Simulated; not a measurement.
# A low-energy model for Tl2NiF6 (started from the K2PtCl6 type) (Fm-3m): bands, U and J

Wanted: the parameters of a Hubbard-Kanamori model for Tl2NiF6 (started from the K2PtCl6 type) (Fm-3m).

Program: an electronic-structure code. Level of theory: non-magnetic LDA, then constrained RPA, plane waves, PAW. Results are calculated unless marked as measured.

The structure was built from a prototype and need not be the compound's stable phase.

## 1. Starting point

It takes space group Fm-3m (No. 225, cubic). The conventional cell has a = 8.173 Å, b = 8.173 Å, c = 8.173 Å, α = 90.00°, β = 90.00°, γ = 90.00°. Tl has 12 F at 2.90 Å nearest. Ni has 6 F at 1.76 Å nearest. Nearest to F lie 1 Ni at 1.76 Å. Farther neighbours and most contacts between anions are not listed.

The structure was relaxed with LDA. The structure type comes from a generator and need not be one that this composition takes. The structure was generated from a model, not taken from a measurement. The runs that relaxed it are not among those shown. The program's search for lower electronic states was switched off, so nothing shows that the state found is the lowest. Spin-orbit coupling is left out unless a step names it. The default PAW set here is soft_2. Its files were made with PBE.

## 2. LDA bands and orbital weights

This step: DFT, LDA, plane waves, PAW.

Input file input.yaml:

```yaml
crystal:
  lattice:
    - [4.08669081, 0.0, 4.08669081]
    - [4.08669081, 4.08669081, 0.0]
    - [0.0, 4.08669081, 4.08669081]
  atoms:
    - { symbol: Tl, position: [0.25, 0.25, 0.25] }
    - { symbol: Tl, position: [0.75, 0.75, 0.75] }
    - { symbol: Ni, position: [0.0, 0.0, 0.0] }
    - { symbol: F, position: [0.2158881884, 0.2158881884, 0.7841118116] }
    - { symbol: F, position: [0.7841118116, 0.7841118116, 0.2158881884] }
    - { symbol: F, position: [0.2158881884, 0.7841118116, 0.2158881884] }
    - { symbol: F, position: [0.7841118116, 0.2158881884, 0.7841118116] }
    - { symbol: F, position: [0.7841118116, 0.2158881884, 0.2158881884] }
    - { symbol: F, position: [0.2158881884, 0.7841118116, 0.7841118116] }
kpoints:
  mp_grid: { grid: [8, 8, 8] }
  band_path:
    path:
      - [[0.0, 0.0, 0.0], [0.5, 0.0, 0.5], [0.625, 0.25, 0.625]]
      - [[0.375, 0.375, 0.75], [0.0, 0.0, 0.0], [0.5, 0.5, 0.5], [0.5, 0.25, 0.75], [0.5, 0.0, 0.5]]
    npoints: 10
hamiltonian:
  xc: lda
scf:
  occupations: { method: gaussian, width: 0.08 }
  n_extra_bands: 19
  max_iter: 150
  lower_state_search: "off"
output:
  eigenvalues: true
  forces: true
  stress: true
  fatbands: true
  write_density: true
  write_potential: true
  elf: true
  volumetric_format: npy
```

Command:

```
> dft run input.yaml --threads 4 --pin off --max-ram 14745MiB --backend cpu --events-out ev --progress --plain --runs-dir out
```

Numbers of over 12 decimals in the logs are rounded to 6 here.

The log of the run:

```text
scf.n_extra_bands = 19 over 43 filled bands (N_el = 86.0): the run solves 62 bands
Engine: dft, aarch64-unknown-linux-gnu
Pseudopotentials: kind: paw
Pseudopotential: Tl, paw, valence charge 13, recommended cutoff 420 eV (normal), Tl.paw
Pseudopotential: Ni, paw, valence charge 18, recommended cutoff 420 eV (normal), Ni.paw
Pseudopotential: F, paw, valence charge 7, recommended cutoff 420 eV (normal), F.paw
Functional definition: SPW92
  exchange = slater_x
  correlation = pw_c
Crystal: 9 atoms, lattice volume = 136.504 Å³
Basis set: ecut = 420 eV, 2685 PW (Γ)
Bands: 62, of which v1, the nominal top of the filled ones, is band 43 counted from 1 (42 counted from 0)
Symmetry: 48 space group operations
Space group: Fm-3m (ITA 225), of the structure as read, at distance tolerance 5.1e-5 Å
k-points: 29 of 512
Non-local potential: Tl, projectors of the file, l = 0: 2, l = 1: 2, l = 2: 2, l = 3: 1
Non-local potential: Ni, projectors of the file, l = 0: 3, l = 1: 2, l = 2: 3, l = 3: 1
Non-local potential: F, projectors of the file, l = 0: 2, l = 1: 2, l = 2: 1
PAW form: soft (Blöchl's): semilocal exchange-correlation on the pseudo side does not see the compensation charge
PAW frozen core: Tl, regenerated for the run's functional, and the local potential with it (the file was generated under x = pbe(κ = 0.804, μ = 0.219515), c = pbe(β = 0.066725))
PAW frozen core: Ni, regenerated for the run's functional, and the local potential with it (the file was generated under x = pbe(κ = 0.804, μ = 0.219515), c = pbe(β = 0.066725))
PAW frozen core: F, regenerated for the run's functional, and the local potential with it (the file was generated under x = pbe(κ = 0.804, μ = 0.219515), c = pbe(β = 0.066725))
PAW one-centre angular grid: Tl, 590 points (default); XC on 64 Gauss nodes
PAW one-centre angular grid: Ni, 590 points (default); XC on 64 Gauss nodes
PAW one-centre angular grid: F, 110 points (default); XC on 64 Gauss nodes
Initial density: superposition of atomic densities (neutral atoms: chi_scale 0, normalization atom), corrected by the library's trained network
Initial wavefunctions: pseudopotential atomic-orbital guess
Functional: x = slater, c = lda
SCF iter   1: F=—  HF=-32827.363260 eV  |F-HF|=—  |Δ(HF+E_count)|=         —  Δρ=2.27e-2  dr2=4.90e-1  ethr=1.77e-3  ⟨swp⟩=5.4  Hψ=6661  notcnv=0  defer=229
preconditioner: auto → Resta (q_TF=auto, 2.526 Å⁻¹)  ε∞=3.5  [insulator: Δε(μ)=0.723 eV  Ē_g=17.902 eV  σ=0.080 eV  W_gap=1.00  n_scr=26 (ndim 8)  ℏωp=28.1 eV  f_vac=0.115  D(μ)=0.00/eV (n_scr^D=0)  ε∞_Penn≈3.5]
SCF iter   2: F=—  HF=-32827.225352 eV  |F-HF|=—  |Δ(HF+E_count)|=   1.38e-1  Δρ=1.13e-2  dr2=9.78e-2  ethr=5.69e-4  ⟨swp⟩=2.2  Hψ=3438  notcnv=0  defer=318
SCF iter   3: F=—  HF=-32827.226809 eV  |F-HF|=—  |Δ(HF+E_count)|=   1.46e-3  Δρ=1.35e-2  dr2=1.75e-1  ethr=1.14e-4  ⟨swp⟩=2.0  Hψ=2822  notcnv=0  defer=318
SCF iter   4: F=—  HF=-32827.204147 eV  |F-HF|=—  |Δ(HF+E_count)|=   2.27e-2  Δρ=3.15e-3  dr2=7.35e-3  ethr=1.14e-4  ⟨swp⟩=2.0  Hψ=2385  notcnv=0  defer=318
SCF iter   5: F=—  HF=-32827.200415 eV  |F-HF|=—  |Δ(HF+E_count)|=   3.73e-3  Δρ=7.74e-4  dr2=7.55e-4  ethr=8.55e-6  ⟨swp⟩=3.0  Hψ=2695  notcnv=0  defer=318
SCF iter   6: F=—  HF=-32827.200307 eV  |F-HF|=—  |Δ(HF+E_count)|=   1.08e-4  Δρ=1.13e-4  dr2=2.14e-5  ethr=8.78e-7  ⟨swp⟩=2.0  Hψ=1669  notcnv=0  defer=318
SCF iter   7: F=—  HF=-32827.200307 eV  |F-HF|=—  |Δ(HF+E_count)|=   1.14e-7  Δρ=1.29e-4  dr2=1.71e-5  ethr=2.49e-8  ⟨swp⟩=2.2  Hψ=2006  notcnv=0  defer=318
SCF iter   8: F=—  HF=-32827.200308 eV  |F-HF|=—  |Δ(HF+E_count)|=   1.03e-6  Δρ=3.98e-5  dr2=1.63e-6  ethr=1.99e-8  ⟨swp⟩=2.0  Hψ=1778  notcnv=0  defer=318
SCF iter   9: F=-32827.200308 eV  HF=-32827.200308 eV  |F-HF|=7.34e-8  |Δ(HF+E_count)|=   3.68e-8  Δρ=9.30e-6  dr2=8.68e-8  ethr=1.16e-10  ⟨swp⟩=15.5  Hψ=14365  notcnv=0
SCF 1 converged in 9 iterations: F = -32827.200308 eV  dr2 = 8.68e-8
  greatest PAW one-centre occupation: 1.000 electrons in one spin orbital (limit 2), on the Ni atom at site 2 (counted from 0), in its partial waves of l = 1
NSCF: frozen V_eff on 62 k-points
SCF converged after 9 iterations
Free energy (F): -32827.200308 eV
Harris-Foulkes:  -32827.200308 eV  (|F-HF|=7.34e-8)
Internal energy: -32827.200306 eV  (E = F + TS)
E sigma→0 (E₀):  -32827.200307 eV
Entropy (-TS):   -0.000002 eV (-0.000 meV/atom)
Fermi energy:    4.592396 eV
--- Per-component energies (eV) ---
  E_band       = -811.718582
  E_kinetic    = 2164.798476
  E_local      = -11966.061172  (includes V_loc(G=0)·N_el)
  E_nonlocal   = 1723.591843
  E_hartree    = 4851.336955
  E_xc         = -1009.037263
  E_vxc        = -998.987461  (∫ρ·V_xc dr)
  E_paw        = -22401.577468  (= ΣΔE_a)
  E_vpaw       = -1437.726359  (= ΣTr[D̂ρ^β])
  E_aug_tail   = 0.013146  (compensation charges beyond the density's cutoff)
  E_ewald      = -6191.095330
  E_core_change = 0.830509  (= ΣΔE_core)
  E_smearing   = -0.000002  (= −TS)
  E_closure    = -0.000000  (closes the sum)
  Σ components = -32827.200308   (vs F -32827.200308, Δ=0.00e0)
--- Forces (eV/Å), atoms counted from 1 ---
  atom   1  Tl     0.00000000    -0.00000000     0.00000000
  atom   2  Tl    -0.00000000     0.00000000     0.00000000
  atom   3  Ni    -0.00000000    -0.00000000    -0.00000000
  atom   4  F      0.00063468     0.00000000     0.00000000
  atom   5  F     -0.00063468    -0.00000000     0.00000000
  atom   6  F      0.00000000     0.00000000     0.00063468
  atom   7  F      0.00000000     0.00000000    -0.00063468
  atom   8  F     -0.00000000     0.00063468    -0.00000000
  atom   9  F      0.00000000    -0.00063468    -0.00000000
  max |Σ_I F_I| component: 1.45e-18 eV/Å
--- Stress (GPa, compression-positive) ---
       -0.013117      -0.000000      -0.000000
       -0.000000      -0.013117      -0.000000
        0.000000       0.000000      -0.013117
  P = ⅓ Tr σ = -0.0131 GPa (-0.131 kbar)
--- Band table (eV; the first three rows and the last of 29) ---
  k-point 0: bands = [... 39 lower, 2.6849, 2.6849, 2.6849, 2.7794, 5.1913, 5.1913, 11.1399, 11.1399, ... 15 higher]
  k-point 1: bands = [... 39 lower, 2.4857, 2.7231, 2.7231, 3.1713, 5.1745, 5.1745, 10.9681, 11.1261, ... 15 higher]
  k-point 2: bands = [... 39 lower, 2.8062, 2.8062, 2.9850, 3.6315, 5.1349, 5.1349, 10.5889, 11.1156, ... 15 higher]
  k-point 28: bands = [... 39 lower, 2.6909, 3.0643, 4.2621, 4.2621, 4.9056, 5.1107, 9.2328, 9.5176, ... 15 higher]
```

The job ended after 11 s (4 threads of Arm Neoverse V1, shared host; peak memory 0.67 GiB; 44 s of CPU time).

The column dr2 measures how far the density is from self-consistency, as an energy; F and HF (Harris–Foulkes) agree once it is small.

This step gave:

```
pressure             : -0.01312 GPa
filled bands         : 43
gap                  : 0.3859 eV
valence top at       : X
conduction bottom at : X
least direct gap     : 0.3859 eV
```

The gap is direct, at (0.500, 0.000, 0.500).

Electronic bands along the path, in eV, zero at the Fermi level:

| point | band 40 | band 41 | band 42 | band 43 | band 44 | band 45 | band 46 | band 47 |
| --- | --- | --- | --- | --- | --- | --- | --- | --- |
| Γ | -1.91 | -1.91 | -1.91 | -1.81 | 0.60 | 0.60 | 6.55 | 6.55 |
| halfway | -1.70 | -1.70 | -1.52 | -0.79 | 0.43 | 0.60 | 5.87 | 5.95 |
| X | -1.52 | -1.52 | -0.49 | -0.19 | 0.19 | 0.60 | 4.20 | 5.46 |
| halfway | -1.57 | -1.53 | -0.46 | -0.22 | 0.22 | 0.58 | 4.28 | 5.44 |
| U | -1.69 | -1.56 | -0.42 | -0.30 | 0.30 | 0.54 | 4.51 | 5.42 |
| jump to K | -1.69 | -1.56 | -0.42 | -0.30 | 0.30 | 0.54 | 4.51 | 5.42 |
| halfway | -1.96 | -1.75 | -1.28 | -0.77 | 0.50 | 0.53 | 5.77 | 6.27 |
| Γ | -1.91 | -1.91 | -1.91 | -1.81 | 0.60 | 0.60 | 6.55 | 6.55 |
| halfway | -1.79 | -1.79 | -1.61 | -0.96 | 0.54 | 0.54 | 6.00 | 6.52 |
| L | -1.68 | -1.68 | -0.70 | -0.57 | 0.49 | 0.49 | 5.71 | 5.85 |
| halfway | -1.81 | -1.61 | -0.51 | -0.47 | 0.40 | 0.50 | 5.16 | 5.31 |
| W | -1.90 | -1.53 | -0.33 | -0.33 | 0.31 | 0.52 | 4.64 | 4.93 |
| halfway | -1.63 | -1.53 | -0.44 | -0.23 | 0.25 | 0.56 | 4.35 | 5.26 |
| X | -1.52 | -1.52 | -0.49 | -0.19 | 0.19 | 0.60 | 4.20 | 5.46 |

Of the projections kept (Ni 3d, F 2p), the largest for each band there; the rest of the weight can lie on other orbitals:

| point | band 40 | band 41 | band 42 | band 43 | band 44 | band 45 | band 46 | band 47 |
| --- | --- | --- | --- | --- | --- | --- | --- | --- |
| Γ | Ni 3d 0.65 | Ni 3d 0.65 | Ni 3d 0.65 | - | F 2p 0.52 | F 2p 0.52 | F 2p 0.14 | F 2p 0.14 |
| X | Ni 3d 0.55 | Ni 3d 0.55 | F 2p 0.44 | F 2p 0.39 | Ni 3d 0.48 | F 2p 0.52 | F 2p 0.06 | F 2p 0.11 |
| U | Ni 3d 0.50 | Ni 3d 0.56 | F 2p 0.43 | F 2p 0.41 | Ni 3d 0.48 | F 2p 0.52 | F 2p 0.07 | F 2p 0.08 |
| K | Ni 3d 0.50 | Ni 3d 0.56 | F 2p 0.43 | F 2p 0.41 | Ni 3d 0.48 | F 2p 0.52 | F 2p 0.07 | F 2p 0.08 |
| Γ | Ni 3d 0.65 | Ni 3d 0.65 | Ni 3d 0.65 | - | F 2p 0.52 | F 2p 0.52 | F 2p 0.14 | F 2p 0.14 |
| L | Ni 3d 0.58 | Ni 3d 0.58 | F 2p 0.42 | F 2p 0.42 | F 2p 0.51 | F 2p 0.51 | F 2p 0.04 | - |

Electrostatic potential energy in the ac plane of the conventional cell at fractional y = 0.000, with atoms of Ni and F within 0.2 Å of it. With pseudopotentials it is smooth inside the atoms' cores, unlike the true potential.

Ten even steps from '_' (-43 eV) to '@' (12 eV), each cell a mean:
```
____++++....==@@@@@@@@@@@@@@@@@@**..__--**::__
..==##%%**++%%@@@@@@@@@@@@@@@@@@@@**++##%%**::
**##@@@@@@@@@@@@@@@@@@@@@@@@@@@@@@@@@@@@@@%%**
::++@@@@@@@@@@@@@@@@@@@@@@@@@@@@@@@@@@@@@@##--
__::%%@@@@@@@@@@@@@@%%**##@@@@@@@@@@@@@@@@++__
..==@@@@@@@@@@@@@@@@--..::##@@@@@@@@@@@@@@**..
++%%@@@@@@@@@@@@@@%%::__..++@@@@@@@@@@@@@@@@**
@@@@@@@@@@@@@@@@@@@@++..--##@@@@@@@@@@@@@@@@@@
@@@@@@@@@@@@@@@@@@@@##****%%@@@@@@@@@@@@@@@@@@
@@@@@@@@@@%%****%%##==..::**%%##++##@@@@@@@@@@
@@@@@@@@@@--....++++______::**--..::##@@@@@@@@
@@@@@@@@%%::____====______..**..__..**@@@@@@@@
@@@@@@@@@@++::--##**..____==##++::--%%@@@@@@@@
@@@@@@@@@@@@%%%%@@%%**==++##@@@@%%@@@@@@@@@@@@
@@@@@@@@@@@@@@@@@@@@##==++%%@@@@@@@@@@@@@@@@@@
%%@@@@@@@@@@@@@@@@%%--__..**@@@@@@@@@@@@@@@@@@
--**@@@@@@@@@@@@@@%%::__..**@@@@@@@@@@@@@@%%==
__--%%@@@@@@@@@@@@@@++::--%%@@@@@@@@@@@@@@++..
__--%%@@@@@@@@@@@@@@@@%%@@@@@@@@@@@@@@@@@@**..
==##@@@@@@@@@@@@@@@@@@@@@@@@@@@@@@@@@@@@@@%%++
==**%%@@%%%%@@@@@@@@@@@@@@@@@@@@@@@@%%@@@@##++
__..**##----**@@@@@@@@@@@@@@@@@@%%==::++##==__
____====____--%%@@@@@@@@@@@@@@@@++..__::**..__
```
Columns run along a (8.2 Å; values clipped at the 3rd and 97th percentile), rows up along c (8.2 Å), edges of the conventional cell, whose origin can differ from the input's. Atoms in or near the plane, at fractional coordinates: Ni at (0.00, 0.00), Ni at (0.50, 0.50), F at (0.22, 0.00), F at (0.72, 0.50), F at (0.28, 0.50), F at (0.78, 0.00), F at (0.00, 0.22), F at (0.50, 0.72), F at (0.00, 0.78), F at (0.50, 0.28).

Valence density in the ac plane of the conventional cell at fractional y = 0.000, with atoms of Ni and F within 0.2 Å of it. It is the smooth field of the valence electrons, not physical close to the nuclei.

Ten steps, logarithmic in the rise over the least value, from '0' (0 e/Å³) to '9' (45 e/Å³), each cell a mean:
```
86235641000000002564248
43113320000000001332124
21101100000000000010012
53100000000000000000024
75200000002321000000136
64100000014653000000035
32000000025763100000012
00000000013542000000000
00000010012221001000000
00000233113442123310000
00001465326874246520000
00001576337984257630000
00001354225763235420000
00000121112321112100000
00000000012331000000000
11000000014653000000001
43100000025763100000024
75200000013542000000136
64100000001110000000135
32100000000000000000013
22111210000000000121112
64224531000000002453136
96236741000000003675248
```
Columns run along a (8.2 Å), rows up along c (8.2 Å), edges of the conventional cell, whose origin can differ from the input's. Atoms in or near the plane, at fractional coordinates: Ni at (0.00, 0.00), Ni at (0.50, 0.50), F at (0.22, 0.00), F at (0.72, 0.50), F at (0.28, 0.50), F at (0.78, 0.00), F at (0.00, 0.22), F at (0.50, 0.72), F at (0.00, 0.78), F at (0.50, 0.28).

(Part 1 of 2 ends here.)

[Paths, hosts, dates, memory and timing lines, banners, echoed tables and standing remarks are left out of the program output.]

[Logs are printed without paths, hosts, clocks, repeated set-up lines and the standing remarks that a program may print on its own settings, such as how far it seeks lower states.]

[Runs of the session that timed out or met a known fault of the program may be left out.]

[Hosts, paths, dates, database ids (printed as entryN), source tags and the programs' standing remarks are cut or masked in the printed files.]
